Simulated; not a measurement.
# Simulated STM of Ag(110)-(2x1)-Sb surface alloy, part 3 of 3

What would an STM show on Ag(110)-(2x1)-Sb surface alloy at several biases?

Plane-wave DFT, LDA, built-in PAW (the session's first sound run).

So far, work function, upper face (eV): step 2 (relaxation) 4.61; step 3 (band densities for the images) 4.64.

## 5. The same run with other settings: scf.algorithm = "direct_min" and hamiltonian.xc = "pbe"

This step: plane-wave DFT, LDA, built-in PAW; Tersoff-Hamann images, but for the change named below.

Another changed input: it repeats the earlier run that gave the images with scf.algorithm to direct_min and hamiltonian.xc from lda to pbe; its output block differs too.

input.yaml

```yaml
crystal:
  lattice:
    - [4.09, 0.0, 0.0]
    - [0.0, 5.7841334701, 0.0]
    - [0.0, 0.0, 23.0841334701]
  atoms:
    - { symbol: Ag, position: [0.0, 0.0, 0.3682182834] }
    - { symbol: Ag, position: [0.0, 0.5, 0.3682182834] }
    - { symbol: Ag, position: [0.5, 0.25, 0.4308601568] }
    - { symbol: Ag, position: [0.5, 0.75, 0.4308601568] }
    - { symbol: Ag, position: [0.0, 0.0, 0.4884381012] }
    - { symbol: Ag, position: [0.0, 0.5, 0.488565537] }
    - { symbol: Ag, position: [0.5, 0.2483475548, 0.5519135846] }
    - { symbol: Ag, position: [0.5, 0.7516524452, 0.5519135846] }
    - { symbol: Ag, position: [0.0, 0.0, 0.6073656136] }
    - { symbol: Sb, position: [0.0, 0.5, 0.6119041176] }
kpoints:
  mp_grid: { grid: [14, 10, 1] }
hamiltonian:
  xc: pbe
scf:
  occupations: { method: fermi_dirac, width: 0.05 }
  convergence: { dr2_threshold: 1.0e-09 }
  n_extra_bands: 22
  algorithm: direct_min
efield:
  axis: 3
  dipole_correction: true
  ramp_position: 0.97
  ramp_width: 0.06
output:
  band_densities: [{ e_range: [-0.5, 0] }, { e_range: [0, 0.5] }]
  write_potential: true
  write_density: true
  volumetric_format: npy
```

Run with:

```
dft run input.yaml --threads 4 --pin off --max-ram 6144MiB --backend cpu --events-out ev --progress --plain --runs-dir out
```

Numbers of over 12 decimals in the logs are rounded to 6 here.

Output:

```text
[...]
Crystal: 10 atoms, lattice volume = 546.104 Å³
Basis set: ecut = 420 eV, 10691 PW (Γ)
Bands: 115, of which v1, the nominal top of the filled ones, is band 93 counted from 1 (92 counted from 0)
Symmetry: 4 space group operations
[...]
k-points: 48 of 140
[...]
SCF iter   1: F=—  HF=-74797.038304 eV  |F-HF|=—  |Δ(HF+E_count)|=         —  Δρ=1.36e-3  dr2=2.16e-2  ethr=1.77e-3  p=-0.040 e·Å  D=-1.31e-2 V/Å  ΔV_dip=0.30 eV  dr2_dipole=4.21e-4  V_vac-E_F(+/−)=4.40/4.09 eV  ⟨swp⟩=13.6  Hψ=26410  notcnv=0
[...]
SCF iter  11: F=-74797.037905 eV  HF=-74797.037905 eV  |F-HF|=1.46e-11  |Δ(HF+E_count)|=  2.91e-11  Δρ=8.60e-9  dr2=4.61e-13  ethr=4.18e-12 (applied; sched 1.00e-12)  p=-0.020 e·Å  D=-6.77e-3 V/Å  ΔV_dip=0.16 eV  dr2_dipole=7.19e-15  V_vac-E_F(+/−)=4.32/4.17 eV  ⟨swp⟩=2.0  Hψ=10029  notcnv=0
[...]
SCF 1 converged in 11 iterations: F = -74797.037905 eV  dr2 = 4.61e-13
[...]
SCF converged after 11 iterations
Stability not checked: this state was not tested for a lower state beside it, because a direct minimisation reached the state, and no test of it is asked (direct_minimisation; see scf.lower_state_search)
Free energy (F): -74797.037905 eV
[...]
Internal energy: -74797.017560 eV  (E = F + TS)
E sigma→0 (E₀):  -74797.027732 eV
Entropy (-TS):   -0.020345 eV (-2.034 meV/atom)
Fermi energy:    2.643747 eV
Dipole field:    D = -0.006766 V/Å  (p = -0.020420 e·Å, saw-weighted, corrected)
Work function:   Φ+ = 4.3232 eV   Φ− = 4.1671 eV
[...]
--- Band table (eV; the first three rows and the last of 48) ---
  k-point 0: bands = [... 89 lower, 0.8616, 1.0266, 2.2250, 2.5500, 2.7459, 3.0322, 4.1493, 4.6384, ... 18 higher]
  k-point 1: bands = [... 89 lower, 0.4415, 1.4925, 1.8604, 2.2833, 3.1093, 3.4201, 4.0588, 4.7350, ... 18 higher]
  k-point 2: bands = [... 89 lower, 0.2192, 0.8456, 2.0887, 2.6618, 3.3132, 3.3183, 4.7785, 4.9516, ... 18 higher]
  k-point 47: bands = [... 89 lower, 0.8246, 1.0863, 1.7535, 1.9606, 2.2636, 2.5329, 3.9831, 4.2979, ... 18 higher]
--- Band densities, each state counted as filled ---
  window                                       electrons  max residual (eV)  cut levels
  e_range: [-0.5, 0]                            1.642857             3.6e-7           0
  e_range: [0, 0.5]                             1.914286             2.7e-4           0
```

Elapsed: 4.5 min, on 4 threads of Intel Xeon 6975P-C (Granite Rapids), shared host; peak memory 5.1 GiB.

This step gave:

| Property | Result |
| --- | --- |
| energy at zero smearing | -74797.0277 eV |
| work function, upper face | 4.323 eV |
| work function, lower face | 4.167 eV |
| dipole along the normal | -0.02042 e·Å |
| decay constant at -0.5 V | 1.157 Å⁻¹ |
| decay constant at +0.5 V | 1.067 Å⁻¹ |
| step between the vacuum levels | 0.1562 eV |

Tip height over the top atom over a1 and a2. Constant current at the density 3.966e-04 e/Å^3, sample bias -0.5 V.

Ten even steps from '0' (1.79 Å) to '9' (2.96 Å):
```
444443332211000000011223334444
444443332211000000011223334444
444444332211000000011223344444
555554443221100000112234445555
666665554432211111223445556666
777777665544322222344556677777
888888776655443334455667788888
999988887765544444556778888999
999999888766555555566788899999
999999888776655555667788899999
999999888766555555566788899999
999988887765544444556778888999
888888776655443334455667788888
777777665544322222344556677777
666665554432211111223445556666
555554443221100000112234445555
444444332211000000011223344444
444443332211000000011223334444
444443332211000000011223334444
444443332211100000111223334444
```
Columns: a1 from 0 to 0.967; rows upwards: a2 from 0 to 0.95.

Tip height over the top atom over a1 and a2. Constant current at the density 4.592e-04 e/Å^3, sample bias +0.5 V.

Ten even steps from '0' (1.99 Å) to '9' (2.93 Å):
```
222222221110000000001112222222
333322221110000000001112222333
333333222110000000001122233333
444444333221100000112233344444
666555544332111011123344555566
777766655443322122334455666777
888887766554433333445566778888
999988877665544444556677888999
999999887766554445566778899999
999999887766554445566778899999
999999887766554445566778899999
999988877665544444556677888999
888887766554433333445566778888
777766655443322122334455666777
666555544332111011123344555566
444444333221100000112233344444
333333222110000000001122233333
333322221110000000001112222333
222222221110000000001112222222
222222221110000000001112222222
```
Columns: a1 from 0 to 0.967; rows upwards: a2 from 0 to 0.95.

| quantity | this run | earlier run | difference |
| --- | --- | --- | --- |
| work function, upper face (eV) | 4.323 | 4.638 | -0.31 |
| work function, lower face (eV) | 4.167 | 4.573 | -0.41 |
| dipole along the normal (e·Å) | -0.02042 | -0.008553 | -0.012 |
| decay constant at -0.5 V (Å⁻¹) | 1.157 | 1.205 | -0.048 |
| corrugation at -0.5 V, setpoint from 2.5 Å (Å) | 1.168 | 1.153 | 0.014 |
| decay constant at +0.5 V (Å⁻¹) | 1.067 | 1.118 | -0.051 |
| corrugation at +0.5 V, setpoint from 2.5 Å (Å) | 0.9333 | 0.8645 | 0.069 |

What moves beyond 0.01 in its unit (for the dipole 0.5 % and 5e-5 e·Å, for corrugations under 0.1 Å a tenth of their size): dipole along the normal (-0.0119 e·Å), work function, lower face (-0.406 eV), work function, upper face (-0.315 eV), corrugation at +0.5 V, setpoint from 2.5 Å (+0.0688 Å) and decay constant at +0.5 V (-0.051 Å⁻¹), among others.

## 6. What came out

* work function: 4.64 eV
* filled states, sample bias -0.1 V, setpoint the mean density at 4 Å: corrugation 2.2 Å, highest over Sb
* filled states, sample bias -0.5 V, setpoint the mean density at 2.5 Å: corrugation 1.2 Å, highest over Sb
* filled states, sample bias -0.5 V, setpoint the mean density at 4 Å: corrugation 0.75 Å, highest over Sb
* filled states, sample bias -1 V, setpoint the mean density at 2.5 Å: corrugation 0.87 Å, highest over Sb
* filled states, sample bias -1 V, setpoint the mean density at 4 Å: corrugation 0.50 Å, highest over Sb
* empty states, sample bias +0.1 V, setpoint the mean density at 2.5 Å: corrugation 0.67 Å, highest over Sb
* empty states, sample bias +0.1 V, setpoint the mean density at 4 Å: corrugation 0.29 Å, highest over Sb
* empty states, sample bias +0.5 V, setpoint the mean density at 2.5 Å: corrugation 0.86 Å, highest over Sb
* empty states, sample bias +0.5 V, setpoint the mean density at 4 Å: corrugation 0.53 Å, highest over Sb
* empty states, sample bias +1 V, setpoint the mean density at 2.5 Å: corrugation 0.86 Å, highest over Sb
* empty states, sample bias +1 V, setpoint the mean density at 4 Å: corrugation 0.47 Å, highest over Sb

In words: The bright spots lie over Sb in the filled states and over Sb in the empty states, with corrugations from 0.29 to 2.2 Å. Between 3 and 5 Å the density falls as exp(−2κz) with κ from 1.10 to 1.25 Å⁻¹, so the current drops by a factor of 9.1 to 12 per ångström. Windows of 0.1 eV or less hold few states of the mesh, so their images are sensitive to sampling. The Tersoff-Hamann model takes an s-wave tip and leaves out forces between tip and sample. Images nearer than 3 Å are at the edge of what it can describe. The in-plane cell was held at the value typed in, not relaxed. Spin-orbit coupling is left out, which matters for the bands of elements this heavy.

[Logs are printed without paths, hosts, clocks, repeated set-up lines and the standing remarks that a program may print on its own settings, such as how far it seeks lower states.]

[Hosts, paths, dates, database ids (printed as entryN), source tags and the programs' standing remarks are cut or masked in the printed files.]
